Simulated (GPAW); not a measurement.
# Ga2STe monolayer in an electric field

Aim: the dipole that a field along the normal induces in Ga2STe monolayer.

Method: GPAW, PAW setups; layer in a repeated cell with vacuum, relaxation of atoms and in-plane cell, in the first sound run; inputs show where later runs differ, in GPAW 26.7.0.

## 1. The structure

The cell holds 4 atoms: 1 Te, 2 Ga and 1 S. Cell: a = 3.845 Å, b = 3.845 Å, c = 20.451 Å, α = 90.0°, β = 90.0°, γ = 120.0°. Vacuum lies along c.

## 2. Relaxing the atoms

The atoms are relaxed first, since the surface dipole, and with it the work function, follows the positions of the outer layers.

The input, run.py:

```python
import json
import numpy as np
from ase import Atoms
from ase.filters import FrechetCellFilter
from ase.optimize import BFGS
from gpaw import GPAW, PW

slab = Atoms(
    ['Te', 'Ga', 'Ga', 'S'],
    positions=[
        [-0.00000, 2.22014, 8.00000],
        [0.00000, 0.00000, 9.40992],
        [0.00000, 0.00000, 11.84992],
        [-0.00000, 2.22014, 12.45072]],
    cell=[[3.8454, 0.0, 0.0], [-1.9227, 3.33021, 0.0], [0.0, 0.0, 20.4507]],
    pbc=[True, True, True])

slab.calc = GPAW(mode=PW(600), xc='PBE', kpts={'size': (9, 9, 1), 'gamma': True},
                 occupations={'name': 'fermi-dirac', 'width': 0.05}, nbands='200%',
                 convergence={'density': 1e-05}, maxiter=200,
                 symmetry={'tolerance': 1e-3}, txt='slab.txt')
result = {}
# The in-plane cell is free; stress needs a cell that repeats along all three vectors
path = []
opt = BFGS(FrechetCellFilter(slab, mask=[1, 1, 0, 0, 0, 1]), maxstep=0.2)
opt.attach(lambda: path.append((slab.get_potential_energy(), slab.positions.tolist(), slab.get_forces().tolist())))
result['relaxed'] = bool(opt.run(fmax=0.02, steps=45))
result['path'] = path
result['cell'] = slab.cell.tolist()
print('in-plane lattice', slab.cell.cellpar().round(4)[[0, 1, 5]])
energy = slab.get_potential_energy()
fermi = slab.calc.get_fermi_level()
v = slab.calc.get_electrostatic_potential().mean((0, 1)) - fermi
n = slab.calc.get_pseudo_density().mean((0, 1))
L = slab.cell[2, 2]
z = np.arange(len(v)) * L / len(v)
low, high = slab.positions[:, 2].min(), slab.positions[:, 2].max()
below, above = np.interp([low - 5.8, high + 5.8], z, v)
slopes = [np.interp(x, z, np.gradient(v, z)) for x in (low - 5.8, high + 5.8)]
eps = np.array([[slab.calc.get_eigenvalues(k, s) for k in range(len(slab.calc.get_ibz_k_points()))]
                for s in range(slab.calc.get_number_of_spins())]) - fermi
top, bottom = eps[eps < 0].max(), eps[eps > 0].min()
dipole = slab.get_dipole_moment()[2]
print(f'energy {energy:.4f} eV, Fermi level {fermi:.4f} eV, dipole {dipole:.5f} e A')
print(f'potential 5.8 A off the faces, from the Fermi level: lower {below:.4f} eV, upper {above:.4f} eV')
print(f'slope of the potential there: lower {slopes[0]:.5f}, upper {slopes[1]:.5f} eV/A')
print(f'nearest levels on the mesh: {top:.4f} and {bottom:.4f} eV')
print('magnetic moment', round(slab.get_magnetic_moment(), 3))
result.update(energy=energy, fermi=fermi, dipole=dipole, below=below, above=above, slopes=slopes, edges=[top, bottom],
              z=z.tolist(), v=v.tolist(), n=n.tolist(), positions=slab.positions.tolist(),
              forces=slab.get_forces(apply_constraint=False).tolist(), moments=slab.get_magnetic_moments().tolist())
json.dump(result, open('result.json', 'w'))
```

The run is started by

```bash
$ OMP_NUM_THREADS=1 OPENBLAS_NUM_THREADS=1 python run.py
```

What it wrote:

```text
Step          Energy          fmax
BFGS:    0      -14.442941        1.915360
BFGS:    1      -14.560099        1.697413
BFGS:    2      -14.836223        0.883016
BFGS:    3      -14.852684        0.590770
BFGS:    4      -14.871499        0.303238
BFGS:    5      -14.877030        0.344986
BFGS:    6      -14.881985        0.317505
BFGS:    7      -14.887488        0.223408
BFGS:    8      -14.891420        0.134869
BFGS:    9      -14.893207        0.129425
BFGS:   10      -14.894323        0.109034
BFGS:   11      -14.895631        0.122683
BFGS:   12      -14.896970        0.113710
BFGS:   13      -14.897612        0.049008
BFGS:   14      -14.897727        0.007777
in-plane lattice [  3.8997   3.8997 120.    ]
energy -14.8977 eV, Fermi level -1.0721 eV, dipole -0.07135 e A
potential 5.8 A off the faces, from the Fermi level: lower 4.6498 eV, upper 4.8415 eV
slope of the potential there: lower -0.04746, upper -0.04764 eV/A
nearest levels on the mesh: -0.4850 and 0.4496 eV
magnetic moment 0.0
```

Run time: 9.7 min. Hardware: 1 thread of Arm Neoverse V1, shared host; peak memory 0.47 GiB.

Numbers from this step:

| Item | Value |
| --- | --- |
| dipole along the normal | -0.07135 e·Å |
| levels nearest the Fermi level on the mesh | -0.4850, 0.4496 eV from the Fermi level |

Table of electrostatic potential energy of an electron (without an applied field's), less the Fermi level, planar mean by z:

```
z (Å)  electrostatic potential energy of an electron (without an applied field's), less the Fermi level, planar mean (eV)
  0.0                                                                                                                4.75
  0.5                                                                                                                4.73
  1.0                                                                                                                4.70
  1.5                                                                                                                4.68
  2.0                                                                                                                4.66
  2.5                                                                                                                4.63
  3.0                                                                                                                4.61
  3.5                                                                                                                4.58
  4.0                                                                                                                4.56
  4.5                                                                                                                4.53
  5.0                                                                                                                4.50
  5.5                                                                                                                4.43
  6.0                                                                                                                4.21
  6.5                                                                                                                3.40
  7.0                                                                                                               0.317
  7.5                                                                                                               -9.20
  8.0                                                                                                               -16.7
  8.5                                                                                                               -8.14
  9.0                                                                                                               -7.67
  9.5                                                                                                               -7.12
 10.0                                                                                                              -0.407
 10.5                                                                                                                2.01
 11.0                                                                                                              0.0619
 11.5                                                                                                               -6.61
 12.0                                                                                                               -9.32
 12.5                                                                                                               -11.9
 13.0                                                                                                               -8.22
 13.5                                                                                                                1.54
 14.0                                                                                                                4.28
 14.5                                                                                                                4.86
 15.0                                                                                                                4.97
 15.5                                                                                                                4.98
 16.0                                                                                                                4.96
 16.5                                                                                                                4.94
 17.0                                                                                                                4.91
 17.5                                                                                                                4.89
 18.0                                                                                                                4.87
 18.5                                                                                                                4.84
 19.0                                                                                                                4.82
 19.5                                                                                                                4.80
 20.0                                                                                                                4.77
```

The pseudo valence density, planar mean oscillates, so the rows of the table below give means over windows of 1.28 Å about each position, cut where the curve ends. Its maxima inside the range that stand out by 2 % of the span (Å: e/Å³): 7.3: 0.245, 8.5: 0.349, 9.9: 0.143, 11.2: 0.149, 12.4: 0.394. Its minima: 7.8: 0.109, 9.4: 0.0400, 10.6: 0.0907, 11.8: 0.0770.

Pseudo valence density, planar mean against z; means over each step:

```
z (Å)  pseudo valence density, planar mean (e/Å³)
 3.20                                      7.5e-6
 4.48                                      2.6e-4
 5.76                                     0.00966
 7.04                                       0.151
 8.32                                       0.241
 9.60                                       0.111
10.88                                       0.113
12.16                                       0.255
13.44                                       0.180
14.72                                     0.00827
16.00                                      1.7e-4
17.28                                      4.3e-6
```

The relaxation lowered the energy of the cell by 0.455 eV (energies extrapolated to zero smearing; the optimiser's log prints free energies). The largest force left on a free atom is 0.0078 eV/Å.

## 3. The slab's potential

The work function is the vacuum plateau of the electrostatic potential less the Fermi level; a dipole layer lets the two faces have plateaus of their own.

This step: GPAW, PAW setups; slab in vacuum (GPAW 26.7.0).

The cell differs from the one that the last finished run ended in (c 20.451 → 20.820 Å).

run.py, as its differences from that of step 2:

```diff
@@ -3,4 +3,2 @@
 from ase import Atoms
-from ase.filters import FrechetCellFilter
-from ase.optimize import BFGS
 from gpaw import GPAW, PW
@@ -10,22 +8,15 @@
     positions=[
-        [-0.00000, 2.22014, 8.00000],
-        [0.00000, 0.00000, 9.40992],
-        [0.00000, 0.00000, 11.84992],
-        [-0.00000, 2.22014, 12.45072]],
-    cell=[[3.8454, 0.0, 0.0], [-1.9227, 3.33021, 0.0], [0.0, 0.0, 20.4507]],
-    pbc=[True, True, True])
+        [-0.00000, 2.25149, 8.00000],
+        [0.00000, -0.00000, 9.37638],
+        [0.00000, 0.00000, 11.85089],
+        [-0.00000, 2.25149, 12.81958]],
+    cell=[[3.8997, -0.0, 0.0], [-1.94985, 3.37723, 0.0], [0.0, 0.0, 20.8196]],
+    pbc=[True, True, False])
 
-slab.calc = GPAW(mode=PW(600), xc='PBE', kpts={'size': (9, 9, 1), 'gamma': True},
+slab.calc = GPAW(mode=PW(400), xc='PBE', kpts={'size': (9, 9, 1), 'gamma': True},
                  occupations={'name': 'fermi-dirac', 'width': 0.05}, nbands='200%',
                  convergence={'density': 1e-05}, maxiter=200,
+                 poissonsolver={'dipolelayer': 'xy'},
                  symmetry={'tolerance': 1e-3}, txt='slab.txt')
 result = {}
-# The in-plane cell is free; stress needs a cell that repeats along all three vectors
-path = []
-opt = BFGS(FrechetCellFilter(slab, mask=[1, 1, 0, 0, 0, 1]), maxstep=0.2)
-opt.attach(lambda: path.append((slab.get_potential_energy(), slab.positions.tolist(), slab.get_forces().tolist())))
-result['relaxed'] = bool(opt.run(fmax=0.02, steps=45))
-result['path'] = path
-result['cell'] = slab.cell.tolist()
-print('in-plane lattice', slab.cell.cellpar().round(4)[[0, 1, 5]])
 energy = slab.get_potential_energy()
```

What it wrote:

```text
energy -14.8746 eV, Fermi level -1.1445 eV, dipole -0.04767 e A
potential 5.8 A off the faces, from the Fermi level: lower 4.4330 eV, upper 5.0797 eV
slope of the potential there: lower 0.00009, upper -0.00010 eV/A
nearest levels on the mesh: -0.4902 and 0.4548 eV
magnetic moment 0.0
```

The job ended after 27 s (1 thread; peak memory 0.2 GiB).

This step gave:

```
dipole along the normal                    : -0.04767 e·Å
levels nearest the Fermi level on the mesh : -0.4902, 0.4548 eV from the Fermi level
upper work function                        : 5.080 eV
lower work function                        : 4.433 eV
upper ionisation energy                    : 5.570 eV
```

The electrostatic potential energy of an electron (without an applied field's), less the Fermi level, planar mean by z:

z (Å), electrostatic potential energy of an electron (without an applied field's), less the Fermi level, planar mean (eV) and a bar from the least value:
```
      0.0        4.8 ##############################
      0.5        4.4 #############################
      1.0        4.4 #############################
      1.5        4.4 #############################
      2.0        4.4 #############################
      2.5        4.4 #############################
      3.0        4.4 #############################
      3.5        4.4 #############################
      4.0        4.4 #############################
      4.5        4.4 #############################
      5.0        4.4 #############################
      5.5        4.4 #############################
      6.0        4.2 #############################
      6.5        3.6 ############################
      7.0        1.1 #########################
      7.5       -7.1 #############
      8.0      -16.9 
      8.5       -9.4 ##########
      9.0       -7.1 #############
      9.5       -8.0 ############
     10.0       -1.3 #####################
     10.5        1.9 ##########################
     11.0        0.7 ########################
     11.5       -5.3 ################
     12.0       -9.5 ##########
     12.5      -10.7 ########
     13.0      -10.4 #########
     13.5        0.6 ########################
     14.0        4.1 #############################
     14.5        4.9 ##############################
     15.0        5.0 ##############################
     15.5        5.1 ##############################
     16.0        5.1 ##############################
     16.5        5.1 ##############################
     17.0        5.1 ##############################
     17.5        5.1 ##############################
     18.0        5.1 ##############################
     18.5        5.1 ##############################
     19.0        5.1 ##############################
     19.5        5.1 ##############################
     20.0        5.1 ##############################
     20.5        5.0 ##############################
```

The pseudo valence density, planar mean oscillates, so the rows of the table below give means over windows of 1.27 Å about each position, cut where the curve ends. Its maxima inside the range that stand out by 2 % of the span (Å: e/Å³): 7.4: 0.248, 8.7: 0.341, 10.0: 0.142, 11.3: 0.146, 12.5: 0.392. Its minima: 8.1: 0.121, 9.3: 0.0474, 10.6: 0.0906, 11.7: 0.0787.

The pseudo valence density, planar mean by z; means over each step:

| z (Å) | pseudo valence density, planar mean (e/Å³) |
| --- | --- |
| 3.17 | 5.8e-6 |
| 4.45 | 1.9e-4 |
| 5.71 | 0.00674 |
| 6.98 | 0.132 |
| 8.26 | 0.236 |
| 9.53 | 0.127 |
| 10.79 | 0.112 |
| 12.06 | 0.226 |
| 13.33 | 0.221 |
| 14.61 | 0.0152 |
| 15.88 | 3.2e-4 |
| 17.15 | 7.7e-6 |

The layer is gapped, so the Fermi level lies somewhere inside the gap, set by smearing and numerics, and these work functions are no property of the material; the band edges below the vacuum level are. The potential is flat to 1.0e-4 eV/Å where it is read, so the vacuum is wide enough.

## 4. In a field

A uniform field along the normal polarises the slab; the atoms stay fixed, so this is the electronic response alone.

run.py, as its differences from that of step 3:

```diff
@@ -4,2 +4,3 @@
 from gpaw import GPAW, PW
+from gpaw.external import ConstantElectricField
 
@@ -19,2 +20,3 @@
                  poissonsolver={'dipolelayer': 'xy'},
+                 external=ConstantElectricField(-0.2, [0, 0, 1]),
                  symmetry={'tolerance': 1e-3}, txt='slab.txt')
```

What it wrote:

```text
energy -14.8940 eV, Fermi level -1.1106 eV, dipole -0.14719 e A
potential 5.8 A off the faces, from the Fermi level: lower 3.6990 eV, upper 5.7213 eV
slope of the potential there: lower 0.00010, upper -0.00009 eV/A
nearest levels on the mesh: -0.4708 and 0.4354 eV
magnetic moment 0.0
```

Run time: 74 s. Hardware: 1 thread; peak memory 0.29 GiB.

Numbers from this step:

```
dipole along the normal                                         : -0.1472 e·Å
levels nearest the Fermi level on the mesh                      : -0.4708, 0.4354 eV from the Fermi level
potential below the slab, the applied field's own ramp left out : 3.699 eV from the Fermi level
potential above the slab, the applied field's own ramp left out : 5.721 eV from the Fermi level
```

Table of electrostatic potential energy of an electron (without an applied field's), less the Fermi level, planar mean by z:

| z (Å) | electrostatic potential energy of an electron (without an applied field's), less the Fermi level, planar mean (eV) |
| --- | --- |
| 0.0 | 4.71 |
| 0.5 | 3.70 |
| 1.0 | 3.70 |
| 1.5 | 3.70 |
| 2.0 | 3.70 |
| 2.5 | 3.70 |
| 3.0 | 3.70 |
| 3.5 | 3.70 |
| 4.0 | 3.70 |
| 4.5 | 3.70 |
| 5.0 | 3.69 |
| 5.5 | 3.65 |
| 6.0 | 3.51 |
| 6.5 | 2.91 |
| 7.0 | 0.497 |
| 7.5 | -7.65 |
| 8.0 | -17.3 |
| 8.5 | -9.79 |
| 9.0 | -7.38 |
| 9.5 | -8.18 |
| 10.0 | -1.39 |
| 10.5 | 1.93 |
| 11.0 | 0.799 |
| 11.5 | -5.12 |
| 12.0 | -9.23 |
| 12.5 | -10.4 |
| 13.0 | -9.95 |
| 13.5 | 1.14 |
| 14.0 | 4.68 |
| 14.5 | 5.49 |
| 15.0 | 5.67 |
| 15.5 | 5.71 |
| 16.0 | 5.72 |
| 16.5 | 5.72 |
| 17.0 | 5.72 |
| 17.5 | 5.72 |
| 18.0 | 5.72 |
| 18.5 | 5.72 |
| 19.0 | 5.72 |
| 19.5 | 5.72 |
| 20.0 | 5.72 |
| 20.5 | 5.55 |

The dipole is now -0.147 e Å, against -0.048 in the run without a field.

[end of part 1 of 3]

[Logs are printed without paths, hosts, clocks, repeated set-up lines and the standing remarks that a program may print on its own settings, such as how far it seeks lower states.]

[Hosts, paths, dates, database ids (printed as entryN), source tags and the programs' standing remarks are cut or masked in the printed files.]
